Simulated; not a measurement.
# SnPt (model cell, started as wurtzite): phonon inputs changed

Which inputs matter for the phonons of SnPt (model cell, started as wurtzite), and which break the run?

Main program and level: unnamed code; DFT LDA, scalar-relativistic, plane waves, PAW.

The structure was built from a prototype and need not be the compound's stable phase.

### Step 1. Starting point

The structure is hexagonal, space group P6_3/mmc (No. 194). Conventional cell: a = 4.553 Å, b = 4.553 Å, c = 5.256 Å, α = 90.00°, β = 90.00°, γ = 120.00°. Nearest to Pt lie 5 Sn at 2.63 Å. Nearest to Sn lie 5 Pt at 2.63 Å. Farther neighbours are not listed.

### Step 2. Zone-centre response

The cell comes from relaxations at this level that are not shown. The zone centre comes first: it holds the modes that light can see, as far as symmetry allows. No field response is asked, since the mesh shows no gap.

input.yaml reads:

```yaml
crystal:
  lattice:
    - [4.5527016667, 3.0308e-06, 0.0]
    - [-2.2763534581, 3.9427537838, 0.0]
    - [0.0, 0.0, 5.2561365379]
  atoms:
    - { symbol: Pt, position: [0.3333333333, 0.6666666667, -0.0625] }
    - { symbol: Pt, position: [0.6666666667, 0.3333333333, 0.4375] }
    - { symbol: Sn, position: [0.3333333333, 0.6666666667, 0.4375] }
    - { symbol: Sn, position: [0.6666666667, 0.3333333333, 0.9375] }
kpoints:
  mp_grid: { grid: [10, 10, 8] }
hamiltonian:
  xc: lda
scf:
  occupations: { method: methfessel_paxton, width: 0.15 }
output:
  eigenvalues: true
phonons:
  method: dfpt
```

The run is started by

```
$ dft run input.yaml --threads 4 --pin off --max-ram 7168MiB --backend cpu --events-out ev --progress --plain --runs-dir out
```

Numbers of over 12 decimals in the logs are rounded to 6 here.

What it wrote:

```text
Engine: dft, aarch64-unknown-linux-gnu
Pseudopotentials: kind: paw
Pseudopotential: Pt, paw, valence charge 18, recommended cutoff 420 eV (normal), Pt.paw
Pseudopotential: Sn, paw, valence charge 14, recommended cutoff 420 eV (normal), Sn.paw
Functional definition: SPW92
  exchange = slater_x
  correlation = pw_c
Crystal: 4 atoms, lattice volume = 94.349 Å³
Basis set: ecut = 420 eV, 1847 PW (Γ), exchange–correlation on 64×64×80 points (8 copies of the dense FFT grid, shifted against one another)
Bands: 39, of which v1, the nominal top of the filled ones, is band 32 counted from 1 (31 counted from 0)
Symmetry: 24 space group operations
k-points: 227 of 800 (irreducible under 2 space group operations, time reversal used)
Non-local potential: Pt, projectors of the file, l = 0: 3, l = 1: 2, l = 2: 2, l = 3: 1
Non-local potential: Sn, projectors of the file, l = 0: 2, l = 1: 2, l = 2: 2, l = 3: 2
PAW form: soft (Blöchl's): semilocal exchange-correlation on the pseudo side does not see the compensation charge
PAW frozen core: Pt, regenerated for the run's functional, and the local potential with it (the file was generated under x = pbe(κ = 0.804, μ = 0.219515), c = pbe(β = 0.066725))
PAW frozen core: Sn, regenerated for the run's functional, and the local potential with it (the file was generated under x = pbe(κ = 0.804, μ = 0.219515), c = pbe(β = 0.066725))
PAW one-centre angular grid: Pt, 590 points (default); XC on 64 Gauss nodes
PAW one-centre angular grid: Sn, 590 points (default); XC on 64 Gauss nodes
Initial density: superposition of atomic densities (neutral atoms: chi_scale 0, normalization atom), corrected by the library's trained network
Initial wavefunctions: pseudopotential atomic-orbital guess
Functional: x = slater, c = lda
SCF iter   1: F=—  HF=-36249.841096 eV  |F-HF|=—  |Δ(HF+E_count)|=         —  Δρ=7.74e-3  dr2=3.84e-2  ethr=1.77e-3  ⟨swp⟩=6.6  Hψ=35369  notcnv=0  defer=15
preconditioner: auto → LDOS  [metal: Δε(μ)=0.019 eV  Ē_g=15.192 eV  σ=0.150 eV  W_gap=0.11  n_scr=22 (ndim 8)  ℏωp=26.5 eV  f_vac=0.091  D(μ)=2.68/eV (n_scr^D=20)  β→1.0]
SCF iter   2: F=—  HF=-36249.834119 eV  |F-HF|=—  |Δ(HF+E_count)|=   6.98e-3  S|Δr|=    0.00e0  Δρ=3.60e-3  dr2=9.18e-3  ethr=5.99e-5  ⟨swp⟩=2.0  Hψ=17114  notcnv=0  defer=185
SCF iter   3: F=—  HF=-36249.828278 eV  |F-HF|=—  |Δ(HF+E_count)|=   5.84e-3  S|Δr|=    0.00e0  Δρ=7.04e-4  dr2=3.09e-4  ethr=1.43e-5  ⟨swp⟩=2.0  Hψ=13780  notcnv=0  defer=185
SCF iter   4: F=—  HF=-36249.828177 eV  |F-HF|=—  |Δ(HF+E_count)|=   1.01e-4  S|Δr|=    0.00e0  Δρ=1.20e-4  dr2=1.43e-5  ethr=4.83e-7  ⟨swp⟩=2.5  Hψ=13199  notcnv=0  defer=185
SCF iter   5: F=—  HF=-36249.828175 eV  |F-HF|=—  |Δ(HF+E_count)|=   2.42e-6  S|Δr|=    0.00e0  Δρ=1.86e-5  dr2=2.19e-7  ethr=2.23e-8  ⟨swp⟩=2.0  Hψ=11600  notcnv=0  defer=185
SCF iter   6: F=—  HF=-36249.828173 eV  |F-HF|=—  |Δ(HF+E_count)|=   2.02e-6  S|Δr|=    0.00e0  Δρ=3.33e-6  dr2=9.37e-9  ethr=3.41e-10  ⟨swp⟩=2.1  Hψ=11851  notcnv=0  defer=185
SCF iter   7: F=—  HF=-36249.828173 eV  |F-HF|=—  |Δ(HF+E_count)|=   1.48e-9  S|Δr|=    0.00e0  Δρ=1.42e-6  dr2=1.75e-9  ethr=1.46e-11  ⟨swp⟩=2.1  Hψ=15193  notcnv=0  defer=185
SCF iter   8: F=—  HF=-36249.828173 eV  |F-HF|=—  |Δ(HF+E_count)|=  3.35e-10  S|Δr|=    0.00e0  Δρ=2.29e-7  dr2=4.59e-11  ethr=2.74e-12  ⟨swp⟩=2.0  Hψ=10994  notcnv=0  defer=185
SCF iter   9: F=-36249.828173 eV  HF=-36249.828173 eV  |F-HF|=2.18e-11  |Δ(HF+E_count)|=  7.28e-12  S|Δr|=    0.00e0  Δρ=1.85e-8  dr2=2.58e-13  ethr=1.00e-12  ⟨swp⟩=10.8  Hψ=44621  notcnv=0
SCF 1 converged in 9 iterations: F = -36249.828173 eV  dr2 = 2.58e-13
  greatest PAW one-centre occupation: 1.000 electrons in one spin orbital (limit 2), on the Pt atom at site 1 (counted from 0), in its partial waves of l = 0
DFPT response loops at Γ: preconditioner auto → Kerker (q_TF=auto, 2.557 Å⁻¹) (partly filled bands, converged f_vac=0.090); β = 1.00, the filter's whole step (`scf.mixing.beta` (0.50) is not read by the response loops under this deck's `scf.mixing.preconditioner`; to damp them name `kerker` or `kerker_dos`, under which they read `scf.mixing.beta`, and type it under 1.00, their step now; both keys bind the ground state too); Broyden in place of MSR1
SCF converged after 9 iterations
Stability not checked: this state was not tested for a lower state beside it, because cold or Methfessel-Paxton smearing, or corrected tetrahedra, fill the levels in a way that the test cannot read (fill_not_monotonic; see scf.lower_state_search)
Free energy (F): -36249.828173 eV
Harris-Foulkes:  -36249.828173 eV  (|F-HF|=2.18e-11)
Internal energy: -36249.825227 eV  (E = F + TS)
E sigma→0 (E₀):  -36249.827436 eV
Entropy (-TS):   -0.002946 eV (-0.736 meV/atom)
Fermi energy:    12.518347 eV
--- Per-component energies (eV) ---
  E_band       = -754.395986
  E_kinetic    = 1661.836341
  E_local      = -6690.011124  (includes V_loc(G=0)·N_el)
  E_nonlocal   = 361.569663
  E_hartree    = 3014.638528
  E_xc         = -1279.109622
  E_vxc        = -803.497436  (∫ρ·V_xc dr)
  E_paw        = -26353.031369  (= ΣΔE_a)
  E_vpaw       = -1313.570851  (= ΣTr[D̂ρ^β])
  E_aug_tail   = 0.000345  (compensation charges beyond the density's cutoff)
  E_ewald      = -6967.495524
  E_core_change = 1.777535  (= ΣΔE_core)
  E_smearing   = -0.002946  (= −TS)
  E_closure    = 0.000000  (closes the sum)
  Σ components = -36249.828173   (vs F -36249.828173, Δ=0.00e0)
--- Band table (eV; the first three rows and the last of 227) ---
  k-point 0: bands = [... 28 lower, 10.0901, 10.0901, 11.9065, 14.1985, 14.1985, 14.6811, 15.7473, 17.7379, ... 3 higher]
  k-point 1: bands = [... 28 lower, 10.1023, 10.1023, 12.7922, 14.3252, 14.3252, 14.6647, 15.4001, 17.7437, ... 3 higher]
  k-point 2: bands = [... 28 lower, 10.1104, 10.1104, 14.3261, 14.6925, 14.6925, 14.7743, 14.9025, 17.4234, ... 3 higher]
  k-point 226: bands = [... 28 lower, 10.1797, 10.2398, 10.9755, 11.3324, 12.4797, 13.8384, 14.5427, 15.3516, ... 3 higher]
--- Phonons (Γ-DFPT): 4 representative perturbations + reference, on 227 of 800 k-points (Σ response iterations 12) ---
  k mesh reduced under 2 symmetry operations, with k and −k counted as one. Each operation leaves every solved perturbation unchanged. A smaller set is not used because it would not reduce the number of displacements times k-points to solve
  ASR residual: 6.735e-5 → 0.000e0 eV/Å²; symmetrization residual: 2.917e-4 eV/Å²
  ASR residual per site (eV/Å²): 5.29e-5 5.29e-5 6.74e-5 6.74e-5
  Γ frequencies (cm⁻¹): -73.59 -32.94 -32.94 0.00 0.00 0.00 168.90 168.90 171.43 180.19 180.19 201.64
  non-analytic LO–TO correction: not included (Born effective charges unavailable; polar crystals: no LO–TO splitting at Γ)
```

It took 4.1 min on 4 threads of Arm Neoverse N1, shared host; peak memory 2.5 GiB; 13 min of CPU time.

This step gave:

```yaml
volume_per_atom: 23.59 Å³
gap_on_the_k_mesh: 0 eV
sum_rule_residual_before_enforcement: 6.74e-5 eV/Å²
point_group: 6/mmm
highest_optical_mode_at_the_zone_centre_no_lo_to_term: 201.6 cm⁻¹
lowest_optical_zone_centre_mode: -73.59 cm⁻¹
```

Patterns of degenerate modes are one choice out of their space. The modes at Γ (shares of kinetic energy by element, %) (negative means imaginary):

| mode | frequency (cm⁻¹) | symmetry | Pt % | Sn % |
| --- | --- | --- | --- | --- |
| 1 | -73.6 | B1g | 60 | 40 |
| 2 | -32.9 | E2g | 64 | 36 |
| 3 | -32.9 | E2g | 64 | 36 |
| 4 | 0.0 | acoustic | 62 | 38 |
| 5 | 0.0 | acoustic | 62 | 38 |
| 6 | 0.0 | acoustic | 62 | 38 |
| 7 | 168.9 | E1u | 38 | 62 |
| 8 | 168.9 | E1u | 38 | 62 |
| 9 | 171.4 | A2u | 38 | 62 |
| 10 | 180.2 | E2g | 36 | 64 |
| 11 | 180.2 | E2g | 36 | 64 |
| 12 | 201.6 | B1g | 40 | 60 |

Displacements in mode 1 (-73.6 cm⁻¹), the largest set to 1:
```
Pt1  0.00  0.00  0.95
Pt2  0.00  0.00 -0.95
Sn3  0.00  0.00  1.00
Sn4  0.00  0.00 -1.00
```

Displacements in mode 10 (180.2 cm⁻¹), the largest set to 1:
```
Pt1 -0.58 -0.07  0.00
Pt2  0.58  0.07  0.00
Sn3 -1.00 -0.12  0.00
Sn4  1.00  0.12  0.00
```

Before it was imposed, the acoustic sum rule was missed by 6.7e-5 eV/Å². Small misses are needed for a sound result but don't prove that mesh and cutoff are converged. The lowest optical mode is imaginary, 73.6i cm⁻¹, so the energy falls along it.

### Step 3. Phonons on a q mesh

Stability and thermal properties need the whole zone. Linear response on a 2×2×2 q mesh gives force constants as far as a supercell of that size would.

input.yaml: that of step 2 with these lines changed.

```diff
@@ -20 +20,9 @@
   method: dfpt
+  qmesh: [2, 2, 2]
+  temperatures: { t_max: 1000, t_step: 50 }
+  qpath:
+    path:
+      - [[0.0, 0.0, 0.0], [0.5, 0.0, 0.0], [0.33333333, 0.33333333, 0.0], [0.0, 0.0, 0.0], [0.0, 0.0, 0.5], [0.5, 0.0, 0.5], [0.33333333, 0.33333333, 0.5], [0.0, 0.0, 0.5]]
+      - [[0.5, 0.0, 0.5], [0.5, 0.0, 0.0]]
+      - [[0.33333333, 0.33333333, 0.5], [0.33333333, 0.33333333, 0.0]]
+    npoints: 10
```

What it wrote:

```text
Warning: phonons: the dynamical matrix that this run interpolates holds no multipole term above the dipole-dipole one, and a site of this crystal is no centre of inversion, so its interpolated transverse optical and acoustic branches and sound speeds can stay off near Gamma, and the density of states and the thermodynamics with them. What a run solves at a wave vector of phonons.qpoints, Gamma apart, where the deck admits one, is free of this, and under fd what a larger phonons.supercell samples
[...]
Crystal: 4 atoms, lattice volume = 94.349 Å³
Basis set: ecut = 420 eV, 1847 PW (Γ), exchange–correlation on 64×64×80 points (8 copies of the dense FFT grid, shifted against one another)
Bands: 39, of which v1, the nominal top of the filled ones, is band 32 counted from 1 (31 counted from 0)
Symmetry: 24 space group operations
k-points: 70 of 800
[...]
SCF iter   1: F=—  HF=-36249.841095 eV  |F-HF|=—  |Δ(HF+E_count)|=         —  Δρ=7.74e-3  dr2=3.83e-2  ethr=1.77e-3  ⟨swp⟩=6.5  Hψ=10823  notcnv=0  defer=4
[...]
SCF iter   9: F=-36249.828173 eV  HF=-36249.828173 eV  |F-HF|=7.28e-12  |Δ(HF+E_count)|=  2.18e-11  S|Δr|=    0.00e0  Δρ=1.94e-8  dr2=3.37e-13  ethr=1.00e-12  ⟨swp⟩=10.8  Hψ=13774  notcnv=0
SCF 1 converged in 9 iterations: F = -36249.828173 eV  dr2 = 3.37e-13
[...]
iter 1 solved again at ethr=3.58e-8 eV; its pass at ethr=3.10e-3 eV (dr2=2.29e-5 eV) is discarded
SCF iter   1: F=—  HF=-36249.828174 eV  |F-HF|=—  |Δ(HF+E_count)|=         —  Δρ=2.81e-7  dr2=4.92e-11  ethr=3.58e-8  ⟨swp⟩=4.0  Hψ=18829  notcnv=0
eigensolver tolerance schedule: the retry pair's looser diagonalisation over-reported the residual by 465653.99 of it (diagonalisation noise at an unbounded share of the residual, at the tolerance the schedule requests for it); recorded, not acted on — ethr = c·dr2/N_el stays at c = 1.0e-1
[...]
SCF iter   2: F=—  HF=-36249.828173 eV  |F-HF|=—  |Δ(HF+E_count)|=   1.78e-6  S|Δr|=    0.00e0  Δρ=3.58e-7  dr2=8.15e-11  ethr=1.00e-12  ⟨swp⟩=3.7  Hψ=7066  notcnv=0
[...]
SCF iter   4: F=-36249.828173 eV  HF=-36249.828173 eV  |F-HF|=1.46e-11  |Δ(HF+E_count)|=  1.46e-11  S|Δr|=    0.00e0  Δρ=9.58e-8  dr2=5.37e-12  ethr=1.00e-12  ⟨swp⟩=4.4  Hψ=7109  notcnv=0
SCF 2 converged in 4 iterations: F = -36249.828173 eV  dr2 = 5.37e-12
phonons: the bands overlap, so this run is a metal and interpolates without the dipole-dipole term. If the crystal is really an insulator or semiconductor, its LO-TO splitting is missing
NSCF: frozen V_eff on 70 k-points
WARN: eigensolver did not converge (k=27): 1 band(s) unlocked after 20 sweeps at ethr=2.15e-12 eV (storage-precision floor; scheduled 1.00e-12 eV) (lowest unlocked band 38, counted from 0; max residual 4.34e-6 eV among the unlocked bands, 4.34e-6 eV over every band; other slots of this pass that fall short are told together in one closing line; warning suppressed until the next SCF loop or pass starts)
WARN: eigensolver did not converge in 2 slots of this pass, the one above among them; of largest residual over every band (k=28): 1 band(s) unlocked (lowest unlocked band 38, counted from 0; max residual 1.06e-5 eV among the unlocked bands, 1.06e-5 eV over every band); of lowest unlocked band (k=27): band 38
[...]
DFPT response loops at q = (0, 0, 0) (fractional): preconditioner auto → Kerker (q_TF=auto, 2.557 Å⁻¹) (partly filled bands, converged f_vac=0.090); β = 1.00, the filter's whole step (`scf.mixing.beta` (0.50) is not read by the response loops under this deck's `scf.mixing.preconditioner`; to damp them name `kerker` or `kerker_dos`, under which they read `scf.mixing.beta`, and type it under 1.00, their step now; both keys bind the ground state too); Broyden in place of MSR1
[...]
SCF converged after 9 iterations
[...]
Free energy (F): -36249.828173 eV
[...]
Internal energy: -36249.825227 eV  (E = F + TS)
E sigma→0 (E₀):  -36249.827436 eV
Entropy (-TS):   -0.002946 eV (-0.736 meV/atom)
Fermi energy:    12.518347 eV
[...]
--- Band table (eV; the first three rows and the last of 70) ---
  k-point 0: bands = [... 28 lower, 10.0901, 10.0901, 11.9065, 14.1985, 14.1985, 14.6811, 15.7473, 17.7379, ... 3 higher]
  k-point 1: bands = [... 28 lower, 10.1023, 10.1023, 12.7922, 14.3252, 14.3252, 14.6647, 15.4001, 17.7437, ... 3 higher]
  k-point 2: bands = [... 28 lower, 10.1104, 10.1104, 14.3261, 14.6925, 14.6925, 14.7743, 14.9025, 17.4234, ... 3 higher]
  k-point 69: bands = [... 28 lower, 10.4071, 10.4071, 10.6546, 10.6546, 12.2586, 12.2586, 18.6018, 18.6018, ... 3 higher]
--- Phonons (Γ-DFPT): 4 representative perturbations + reference (Σ response iterations 12) ---
  ASR residual: 5.375e-5 → 0.000e0 eV/Å²; symmetrization residual: 1.316e-4 eV/Å²
  ASR residual per site (eV/Å²): 2.95e-5 2.95e-5 5.38e-5 5.38e-5
[...]
--- Phonons (arbitrary-q DFPT): 4 irreducible q on the 2×2×2 mesh ---
  q = [0.0000, 0.0000, 0.0000] (star 1, of the zone-centre solve; hermiticity 2.55e-5, symmetrization 4.35e-7): -73.59 -32.93 -32.93 -0.00 -0.00 -0.00 168.90 168.90 171.43 180.19 180.19 201.64
  q = [0.0000, 0.0000, -0.5000] (star 1, 4 solved perturbations in 660 linear systems a pass and spin channel, the states on 260 of 800 k-point pairs; hermiticity 1.53e-5, symmetrization 6.91e-7): -15.76 -15.76 -15.76 -15.76 108.17 108.17 172.43 172.43 175.55 175.55 175.55 175.55
[...]
sum rule: each row above includes the acoustic sum rule's correction from the zone centre's row sums; it moved no ω² by more than (0.35 cm⁻¹)²
  mesh force constants: q→R imaginary residual 3.50e-17; ASR residual 5.375e-5 → 0.000e0 eV/Å²; symmetrization residual 1.066e-14 eV/Å²
  interpolated dispersion: 93 rows × 12 modes
  density of states and harmonic sums: on the 16×16×12 q-mesh, interpolated from the force constants of a 2×2×2 supercell (no non-analytic term)
  largest difference from the sums on the solved wave vectors: F 3.19e-1 eV, S 4.17e-4 and C_V 9.96e-5 eV/K
  zero-point energy: 0.080680 eV/cell   skipped modes (ω ≤ 0): 291, of them read as no rigid motion or as one in doubt: 288 (1.240e0 modes/cell left out, lowest -73.59 cm⁻¹)   left out of the sums: 1.03e-1 of the cell's modes: C_V's classical limit lies that fraction below 3 k_B per atom; for a crystal, a wire or a layer, F and S can be off by more, and a phonons.interpolated_qmesh denser along its periods is the remedy for the sampling
```

Elapsed: 15 min, on 4 threads; peak memory 2.4 GiB.

Numbers from this step:

| Item | Value |
| --- | --- |
| sum-rule residual before enforcement | 5.38e-5 eV/Å² |
| lowest frequency on the path | -73.59 cm⁻¹ |
| highest frequency on the path or at a solved wavevector | 201.6 cm⁻¹ |
| lowest mode on the q mesh (acoustic modes at Γ apart) | -73.59 cm⁻¹ |

Frequencies (cm⁻¹) solved at each irreducible wavevector; negative means imaginary. Frequencies by wavevector, by row:

| q in reciprocal lattice units | star | mode 1 | mode 2 | mode 3 | mode 4 | mode 10 | mode 11 | mode 12 |
| --- | --- | --- | --- | --- | --- | --- | --- | --- |
| 0 0 0 | 1 | -73.6 | -32.9 | -32.9 | 0 | 180.2 | 180.2 | 201.6 |
| 0 0 -0.5 | 1 | -15.8 | -15.8 | -15.8 | -15.8 | 175.6 | 175.6 | 175.6 |
| 0 -0.5 0 | 3 | -52.9 | -38.4 | -20 | 20.5 | 173.4 | 182.8 | 191.1 |
| 0 -0.5 -0.5 | 3 | 17.9 | 17.9 | 93.3 | 93.3 | 165.6 | 178.2 | 178.2 |

Symmetry leaves 4 wavevectors to solve. The lowest mode among them, the acoustic zeros apart, lies at Γ and is imaginary, 73.6i cm⁻¹, so the energy falls along it.

(Continued in part 2 of 2.)

[Logs are printed without paths, hosts, clocks, repeated set-up lines and the standing remarks that a program may print on its own settings, such as how far it seeks lower states.]

[Hosts, paths, dates, database ids (printed as entryN), source tags and the programs' standing remarks are cut or masked in the printed files.]
